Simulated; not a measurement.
# Ge5F2 (fluorine-terminated (110) film, 5 layers): the gap up the ladder of methods

Wanted: a ladder of band gaps for Ge5F2 (fluorine-terminated (110) film, 5 layers), from density functionals to G0W0.

Main program and level: unnamed code; density functionals, hybrids and G0W0, plane waves, PAW.

**1. Set-up**

The cell holds 14 atoms: 10 Ge and 4 F. Cell: a = 4.001 Å, b = 5.658 Å, c = 44.800 Å, α = 90.0°, β = 90.0°, γ = 90.0°. It derives from Ge. Vacuum lies along c.

The structure was relaxed with PBEsol (ions only). The runs that relaxed it are not among those shown. The Coulomb interaction is cut off across the vacuum.

The logs state that the PAW files were generated under PBE.

**2. PBEsol on the 6×4×1 mesh**

Levels along a band path and on the mesh show where this functional puts the band edges.

This step: DFT, PBEsol, plane waves, PAW; PAW set soft_1.

input.yaml

```yaml
crystal:
  lattice:
    - [4.000810168, 0.0, 0.0]
    - [0.0, 5.658, 0.0]
    - [0.0, 0.0, 44.8]
  atoms:
    - { symbol: Ge, position: [0.0, 0.0034739222, 0.4107775823] }
    - { symbol: Ge, position: [0.0, 0.7500228169, 0.4553454924] }
    - { symbol: Ge, position: [0.5, 0.4999771831, 0.4553454924] }
    - { symbol: Ge, position: [0.5, 0.2465260778, 0.4107775823] }
    - { symbol: Ge, position: [0.0, 0.0002228646, 0.5] }
    - { symbol: Ge, position: [0.0, 0.7500228169, 0.5446545076] }
    - { symbol: Ge, position: [0.5, 0.4999771831, 0.5446545076] }
    - { symbol: Ge, position: [0.5, 0.2497771354, 0.5] }
    - { symbol: Ge, position: [0.0, 0.0034739222, 0.5892224177] }
    - { symbol: Ge, position: [0.5, 0.2465260778, 0.5892224177] }
    - { symbol: F, position: [0.0, 0.8185065345, 0.3796490739] }
    - { symbol: F, position: [0.5, 0.4314934655, 0.3796490739] }
    - { symbol: F, position: [0.0, 0.8185065345, 0.6203509261] }
    - { symbol: F, position: [0.5, 0.4314934655, 0.6203509261] }
  periodic: [true, true, false]
kpoints:
  mp_grid: { grid: [6, 4, 1] }
  band_path:
    path: [[0, 0, 0], [0.5, 0, 0], [0.5, 0.5, 0], [0, 0.5, 0], [0, 0, 0]]
    npoints: 10
hamiltonian:
  xc: pbesol
  pseudopotentials: { kind: paw, paw: { folder: soft_1 }, xc_functional: pbe }
scf:
  occupations: { method: fermi_dirac, width: 0.02 }
  n_extra_bands: 8
output:
  eigenvalues: true
  forces: true
  stress: true
  write_density: true
  write_potential: true
  elf: true
  volumetric_format: npy
```

Command:

```bash
> dft run input.yaml --threads 3 --pin off --max-ram 92160MiB --backend cuda --events-out ev --progress --plain --runs-dir out --devices 1 --max-vram 13GiB
```

Numbers of over 12 decimals in the logs are rounded to 6 here.

What it wrote:

```text
scf.n_extra_bands = 8 over 84 filled bands (N_el = 168.0): the run solves 92 bands
GPUs: using 1 of 1 available (devices: 1).
Engine: dft, x86_64-unknown-linux-gnu
Pseudopotentials: kind: paw
Pseudopotential: Ge, paw, valence charge 14, recommended cutoff 420 eV (normal), soft_1/Ge.paw
Pseudopotential: F, paw, valence charge 7, recommended cutoff 420 eV (normal), soft_1/F.paw
Functional definition: PBEsol
  exchange = pbesol_x
  correlation = pbesol_c
device memory: the entry about to start is reckoned to put 8.0 GiB on a device that reports 21.6 GiB free (of which the cap on the GPU budget leaves the run 13.0 GiB)
GPU FFT provider: cuFFT
GPU libraries: cuBLAS 13.8.2, cuFFT 12.4.0, cuSOLVER 12.3.4
Crystal: 14 atoms, lattice volume = 1014.119 Å³
Basis set: ecut = 420 eV, 19939 PW (Γ), exchange–correlation on 54×80×600 points (8 copies of the dense FFT grid, shifted against one another)
Bands: 92, of which v1, the nominal top of the filled ones, is band 84 counted from 1 (83 counted from 0)
Symmetry: 8 space group operations
Space group: Pmma (ITA 51), of the structure as read, at distance tolerance 1.0e-4 Å
k-points: 12 of 24
Non-local potential: Ge, projectors of the file, l = 0: 2, l = 1: 2, l = 2: 3, l = 3: 1
Non-local potential: F, projectors of the file, l = 0: 2, l = 1: 2, l = 2: 1
PAW form: soft (Blöchl's): semilocal exchange-correlation on the pseudo side does not see the compensation charge
PAW frozen core: Ge, regenerated for the run's functional, and the local potential with it (the file was generated under x = pbe(κ = 0.804, μ = 0.219515), c = pbe(β = 0.066725))
PAW frozen core: F, regenerated for the run's functional, and the local potential with it (the file was generated under x = pbe(κ = 0.804, μ = 0.219515), c = pbe(β = 0.066725))
PAW one-centre angular grid: Ge, 590 points (default); XC on 64 Gauss nodes
PAW one-centre angular grid: F, 110 points (default); XC on 64 Gauss nodes
Initial density: superposition of atomic densities (neutral atoms: chi_scale 0, normalization atom)
Initial wavefunctions: pseudopotential atomic-orbital guess
GPU buffer pool allocated for 324000 grid points (all kernels)
GPU transforms: local potential and band sums: pruned to the plane-wave sphere, on 27×40×300
Functional: x = pbesol(κ = 0.804, μ = 0.123457), c = pbesol(β = 0.046)
SCF iter   1: F=—  HF=-45739.093659 eV  |F-HF|=—  |Δ(HF+E_count)|=         —  Δρ=3.46e-2  dr2=1.20e1  ethr=3.10e-3  ⟨swp⟩=8.8  Hψ=5592  notcnv=0
preconditioner: auto → Resta (q_TF=auto, 2.022 Å⁻¹)  ε∞=1.6  [insulator: Δε(μ)=0.408 eV  Ē_g=20.165 eV  σ=0.020 eV  W_gap=1.00  n_scr=152 (ndim 8)  ℏωp=15.1 eV  f_vac=0.710  D(μ)=0.00/eV (n_scr^D=0)  ε∞_Penn≈1.6  vacuum switching on, ρ_ref=2.9e-2 e/Å³]
SCF iter   2: F=—  HF=-45737.357396 eV  |F-HF|=—  |Δ(HF+E_count)|=    1.74e0  Δρ=2.83e-2  dr2=7.61e0  ethr=3.10e-3  ⟨swp⟩=4.8  Hψ=2107  notcnv=0  defer=29
SCF iter   3: F=—  HF=-45736.428942 eV  |F-HF|=—  |Δ(HF+E_count)|=   9.28e-1  Δρ=1.00e-2  dr2=1.85e0  ethr=3.10e-3  ⟨swp⟩=3.7  Hψ=2014  notcnv=0  defer=30
SCF iter   4: F=—  HF=-45736.216156 eV  |F-HF|=—  |Δ(HF+E_count)|=   2.13e-1  Δρ=4.93e-3  dr2=3.81e-1  ethr=1.10e-3  ⟨swp⟩=3.8  Hψ=1754  notcnv=0  defer=32
SCF iter   5: F=—  HF=-45736.159799 eV  |F-HF|=—  |Δ(HF+E_count)|=   5.64e-2  Δρ=1.36e-3  dr2=2.64e-2  ethr=2.27e-4  ⟨swp⟩=3.6  Hψ=1806  notcnv=0  defer=29
SCF iter   6: F=—  HF=-45736.158009 eV  |F-HF|=—  |Δ(HF+E_count)|=   1.79e-3  Δρ=3.37e-4  dr2=9.87e-4  ethr=1.57e-5  ⟨swp⟩=3.2  Hψ=1731  notcnv=0  defer=29
SCF iter   7: F=—  HF=-45736.158294 eV  |F-HF|=—  |Δ(HF+E_count)|=   2.86e-4  Δρ=9.78e-5  dr2=1.21e-4  ethr=5.88e-7  ⟨swp⟩=3.0  Hψ=1767  notcnv=0  defer=29
SCF iter   8: F=—  HF=-45736.158118 eV  |F-HF|=—  |Δ(HF+E_count)|=   1.77e-4  Δρ=2.61e-5  dr2=9.21e-6  ethr=7.23e-8  ⟨swp⟩=3.4  Hψ=2044  notcnv=0  defer=29
SCF iter   9: F=—  HF=-45736.158646 eV  |F-HF|=—  |Δ(HF+E_count)|=   5.29e-4  Δρ=7.79e-6  dr2=7.02e-7  ethr=5.48e-9  ⟨swp⟩=3.7  Hψ=2267  notcnv=0  defer=29
SCF iter  10: F=-45736.158646 eV  HF=-45736.158646 eV  |F-HF|=9.09e-10  |Δ(HF+E_count)|=   7.33e-8  Δρ=2.35e-6  dr2=4.71e-8  ethr=5.95e-11  ⟨swp⟩=24.8  Hψ=13031  notcnv=0
SCF 1 converged in 10 iterations: F = -45736.158646 eV  dr2 = 4.71e-8
[...]
device memory: the entry about to start is reckoned to put 6.3 GiB on a device that reports 19.5 GiB free (of which the cap on the GPU budget leaves the run 13.0 GiB)
NSCF: frozen V_eff on 41 k-points
WARN: The output density's exchange-correlation potential varies sharply where the density is thin. Do not read a vacuum level from v_tot or v_xc, or from such a field of the output density. On a cell that repeats whose density bears no net charge and no dipole along the vacuum's axis use v_es (v_loc + v_h of the components); under efield.dipole_correction with no amplitude use v_es + v_field, which holds any externa [...]
SCF converged after 10 iterations
Free energy (F): -45736.158646 eV
Harris-Foulkes:  -45736.158646 eV  (|F-HF|=9.09e-10)
Internal energy: -45736.158646 eV  (E = F + TS)
E sigma→0 (E₀):  -45736.158646 eV
Entropy (-TS):   -0.000000 eV (-0.000 meV/atom)
Fermi energy:    -6.463955 eV
--- Per-component energies (eV) ---
  E_band       = -4109.176377
  E_kinetic    = 1713.457219
  E_local      = -844881.582869  (includes V_loc(G=0)·N_el)
  E_nonlocal   = 2549.684772
  E_hartree    = 420381.612567
  E_xc         = -1010.223522
  E_vxc        = -1037.702087  (∫ρ·V_xc dr)
  E_paw        = -20521.392199  (= ΣΔE_a)
  E_vpaw       = -3216.246448  (= ΣTr[D̂ρ^β])
  E_aug_tail   = 0.002979  (compensation charges beyond the density's cutoff)
  E_ewald      = 396022.933258
  E_core_change = 9.349148  (= ΣΔE_core)
  E_smearing   = -0.000000  (= −TS)
  E_closure    = 0.000000  (closes the sum)
  Σ components = -45736.158646   (vs F -45736.158646, Δ=0.00e0)
--- Forces (eV/Å), atoms counted from 1 ---
  atom   1  Ge    -0.00000000    -0.00027375    -0.00063455
  atom   2  Ge    -0.00000000    -0.00010204    -0.00114519
  atom   3  Ge     0.00000000     0.00010204    -0.00114519
  atom   4  Ge     0.00000000     0.00027375    -0.00063455
  atom   5  Ge    -0.00000000     0.00057942    -0.00000000
  atom   6  Ge    -0.00000000    -0.00010204     0.00114519
  atom   7  Ge     0.00000000     0.00010204     0.00114519
  atom   8  Ge     0.00000000    -0.00057942     0.00000000
  atom   9  Ge    -0.00000000    -0.00027375     0.00063455
  atom  10  Ge     0.00000000     0.00027375     0.00063455
  atom  11  F     -0.00000000    -0.00218949     0.00256531
  atom  12  F      0.00000000     0.00218949     0.00256531
  atom  13  F     -0.00000000    -0.00218949    -0.00256531
  atom  14  F      0.00000000     0.00218949    -0.00256531
  max |Σ_I F_I| component: 1.73e-18 eV/Å
--- 2D stress c σ (N/m, compression-positive) ---
        2.777052      -0.000000       0.000000
       -0.000000       0.884283       0.000000
        0.000000       0.000000       0.000000
  P = ½ c Tr σ = 1.8307 N/m
--- Band table (eV; the first three rows and the last of 12) ---
  k-point 0: bands = [... 80 lower, -7.7966, -7.7700, -7.0626, -6.7446, -6.1792, -5.8203, -5.2709, -4.9130, ... 4 higher]
  k-point 1: bands = [... 80 lower, -7.7900, -7.7736, -7.3685, -7.3203, -6.1257, -5.7391, -5.5445, -5.1533, ... 4 higher]
  k-point 2: bands = [... 80 lower, -8.2163, -8.1251, -7.6897, -7.5919, -6.1278, -6.0956, -5.4721, -5.2247, ... 4 higher]
  k-point 11: bands = [... 80 lower, -8.4133, -8.4133, -8.3761, -8.3761, -5.7724, -5.7724, -4.0899, -4.0899, ... 4 higher]
```

Run time: 12 s. Hardware: 1 × NVIDIA H100 80GB HBM3 (shared by 6 runs) with 3 threads of AMD EPYC 7R13 (Zen 3), shared host; peak memory 1.6 GiB.

The column dr2 measures how far the density is from self-consistency, as an energy; F and HF (Harris–Foulkes) agree once it is small.

Numbers from this step:

```yaml
filled_bands: 84
gap: 0.5503 eV
valence_top_at: Γ
conduction_bottom_at: k = (0.000, 0.100, 0.000)
least_direct_gap: 0.5655 eV
cell_height: 44.8 Å
thickness_between_outer_atoms: 10.78 Å
ionisation_potential_top_face: 6.745 eV
electron_affinity_top_face: 6.194 eV
```

Over mesh and path the gap is 0.550 eV, from k = Γ to k = (0.000, 0.100, 0.000). The least direct gap found is 0.565 eV, at k = Γ. The program's warnings for this run: xc potential rough in thin density.

**3. PBEsol+SOC on the 6×4×1 mesh**

This run has two-component orbitals with spin-orbit coupling.

This step: DFT, PBEsol with spin-orbit coupling, plane waves, PAW; PAW set soft_1.

Changes to input.yaml since step 2:

```diff
@@ -24,10 +24,18 @@
   band_path:
-    path: [[0, 0, 0], [0.5, 0, 0], [0.5, 0.5, 0], [0, 0.5, 0], [0, 0, 0]]
-    npoints: 10
+    path:
+      - [0.0, 0.0, 0.0]
+      - [0.5, 0.0, 0.0]
+      - [0.5, 0.5, 0.0]
+      - [0.0, 0.5, 0.0]
+      - [0.0, 0.1, 0.0]
+    npoints: 1
 hamiltonian:
   xc: pbesol
-  pseudopotentials: { kind: paw, paw: { folder: soft_1 }, xc_functional: pbe }
+  pseudopotentials: { kind: paw_fr, paw: { folder: soft_1 }, xc_functional: pbe }
 scf:
   occupations: { method: fermi_dirac, width: 0.02 }
-  n_extra_bands: 8
+  n_extra_bands: 16
+magnetization:
+  noncollinear: true
+  spin_orbit: true
 output:
@@ -36,5 +44 @@
   stress: true
-  write_density: true
-  write_potential: true
-  elf: true
-  volumetric_format: npy
```

What it wrote:

```text
[...]
GPUs: using 1 of 1 available (devices: 1).
[...]
non-collinear run that drives no moment, with spin-orbit: no starting moment large enough to seed its density (crystal.atoms[].spin), no starting occupations that ask for one, no magnetisation constraint and no magnetic field, so the semilocal B_xc is pinned to zero
[...]
GPU FFT provider: cuFFT
GPU libraries: cuBLAS 13.8.2, cuFFT 12.4.0, cuSOLVER 12.3.4
Crystal: 14 atoms, lattice volume = 1014.119 Å³
Basis set: ecut = 420 eV, 19939 PW (Γ), exchange–correlation on 54×80×600 points (8 copies of the dense FFT grid, shifted against one another)
Bands: 184, of which v1, the nominal top of the filled ones, is band 168 counted from 1 (167 counted from 0)
Symmetry: 8 space group operations + 8 with time reversal
[...]
k-points: 12 of 24
[...]
atom  10  Ge     0.00000000    -0.00028423    -0.00032437
  atom  11  F     -0.00000000    -0.00172460     0.00310475
  atom  12  F      0.00000000     0.00172460     0.00310475
  atom  13  F     -0.00000000    -0.00172460    -0.00310475
  atom  14  F      0.00000000     0.00172460    -0.00310475
  max |Σ_I F_I| component: 2.60e-18 eV/Å
--- 2D stress c σ (N/m, compression-positive) ---
        2.754013      -0.000000       0.000000
       -0.000000       0.865760       0.000000
        0.000000       0.000000       0.000000
  P = ½ c Tr σ = 1.8099 N/m
--- Band table (eV; the first three rows and the last of 12) ---
  k-point 0: bands = [... 164 lower, -7.0628, -7.0628, -6.7412, -6.7412, -6.1761, -6.1761, -5.8190, -5.8190, ... 12 higher]
  k-point 1: bands = [... 164 lower, -7.3663, -7.3663, -7.3144, -7.3144, -6.1249, -6.1249, -5.7385, -5.7385, ... 12 higher]
  k-point 2: bands = [... 164 lower, -7.6886, -7.6886, -7.5880, -7.5880, -6.1272, -6.1272, -6.0942, -6.0942, ... 12 higher]
  k-point 11: bands = [... 164 lower, -8.3386, -8.3386, -8.3386, -8.3386, -5.7717, -5.7717, -5.7717, -5.7717, ... 12 higher]
[key lines of the parts left out:]
SCF converged after 10 iterations
Magnetization: |M| = 0.0000 μB,  M = (+0.0000, +0.0000, +0.0000) μB
Free energy (F): -45737.106680 eV
Fermi energy:    -6.460913 eV
```

Run time: 14 s. Hardware: 1 × NVIDIA H100 80GB HBM3 (shared by 6 runs) with 3 threads; peak memory 1.8 GiB; 24 s of CPU time.

Numbers from this step:

- gap: 0.5491 eV
- valence top at: Γ
- conduction bottom at: k = (0.000, 0.100, 0.000)
- least direct gap: 0.5651 eV
- cell height: 44.8 Å
- thickness between outer atoms: 10.78 Å
- ionisation potential (top face): 6.741 eV
- electron affinity (top face): 6.192 eV

Over mesh and listed points the gap is 0.549 eV, from k = Γ to k = (0.000, 0.100, 0.000). The least direct gap found is 0.565 eV, at k = Γ. PBEsol+SOC against PBEsol: 0.549 − 0.550 = −0.001 eV, with the same mesh, set of files (read in its fully relativistic form for the spin-orbit run) and cutoff, and both edges at the same k points. The spin-orbit run sees mesh and listed points alone, so its gap is an upper bound: the coupling can move an edge off these points, and the change over the zone, its sign included where it is small, is not known.

**4. HSE06 on the 6×4×1 mesh**

HSE06 mixes in a quarter of exact exchange at short range.

This step: DFT, HSE06, plane waves, PAW; PAW set soft_1.

Changes to input.yaml since step 3:

```diff
@@ -32,13 +32,8 @@
 hamiltonian:
-  xc: pbesol
-  pseudopotentials: { kind: paw_fr, paw: { folder: soft_1 }, xc_functional: pbe }
+  xc: hse06
+  pseudopotentials: { kind: paw, paw: { folder: soft_1 } }
 scf:
-  occupations: { method: fermi_dirac, width: 0.02 }
-  n_extra_bands: 16
-magnetization:
-  noncollinear: true
-  spin_orbit: true
+  occupations: { method: fixed }
+  n_extra_bands: 8
 output:
   eigenvalues: true
-  forces: true
-  stress: true
```

What it wrote:

```text
[...]
GPUs: using 1 of 1 available (devices: 1).
[...]
davidson cushion auto → on  (no smearing: the cushion is to keep the highest requested band from converging to the state above it; pin scf.eigensolver.cushion to override)
[...]
GPU FFT provider: cuFFT
GPU libraries: cuBLAS 13.8.2, cuFFT 12.4.0, cuSOLVER 12.3.4
Crystal: 14 atoms, lattice volume = 1014.119 Å³
Basis set: ecut = 420 eV, 19939 PW (Γ)
[...]
k-point 0: bands = [... 80 lower, -8.4940, -8.3485, -7.7113, -7.3292, -5.8612, -5.7622, -5.1613, -4.8184, ... 4 higher]
  k-point 1: bands = [... 80 lower, -8.4893, -8.4195, -8.0211, -8.0028, -5.9845, -5.5685, -5.4588, -5.0210, ... 4 higher]
  k-point 2: bands = [... 80 lower, -8.8999, -8.8108, -8.4571, -8.3446, -6.0271, -5.9486, -5.3790, -5.1112, ... 4 higher]
  k-point 11: bands = [... 80 lower, -9.2057, -9.2057, -9.0836, -9.0836, -5.6250, -5.6250, -3.8368, -3.8368, ... 4 higher]
  the weakly bound empty levels are not read free of the cell's end (exact_exchange)
[key lines of the parts left out:]
Free energy (F): -46190.580117 eV
Fermi energy:    -7.329250 eV
```

The job ended after 3.4 min (1 × NVIDIA H100 80GB HBM3 (shared by 6 runs) with 3 threads; peak memory 3.9 GiB; 5.9 min of CPU time).

Numbers from this step:

```yaml
gap: 1.302 eV
valence_top_at: Γ
conduction_bottom_at: Y
least_direct_gap: 1.468 eV
ionisation_potential_top_face: 7.329 eV
electron_affinity_top_face: 6.027 eV
exact_exchange_fraction: 0.25
```

Over mesh and listed points the gap is 1.302 eV, from k = Γ to k = (0.000, 0.500, 0.000). The least direct gap found is 1.468 eV, at k = Γ. HSE06 against PBEsol: 1.302 − 0.550 = +0.752 eV. Mesh, set of files and cutoff are the same, but the conduction bottom lies at another k point, so this need not be the shift of one pair of states.

[end of part 1 of 2]

[Paths, hosts, dates, memory and timing lines, banners, echoed tables and standing remarks are left out of the program output.]

[Logs are printed without paths, hosts, clocks, repeated set-up lines and the standing remarks that a program may print on its own settings, such as how far it seeks lower states.]

[Runs of the session that timed out or met a known fault of the program may be left out.]

[Cells called generated may have been cut or substituted from an entry of the Crystallography Open Database or the Materials Project.]

[Hosts, paths, dates, database ids (printed as entryN), source tags and the programs' standing remarks are cut or masked in the printed files.]
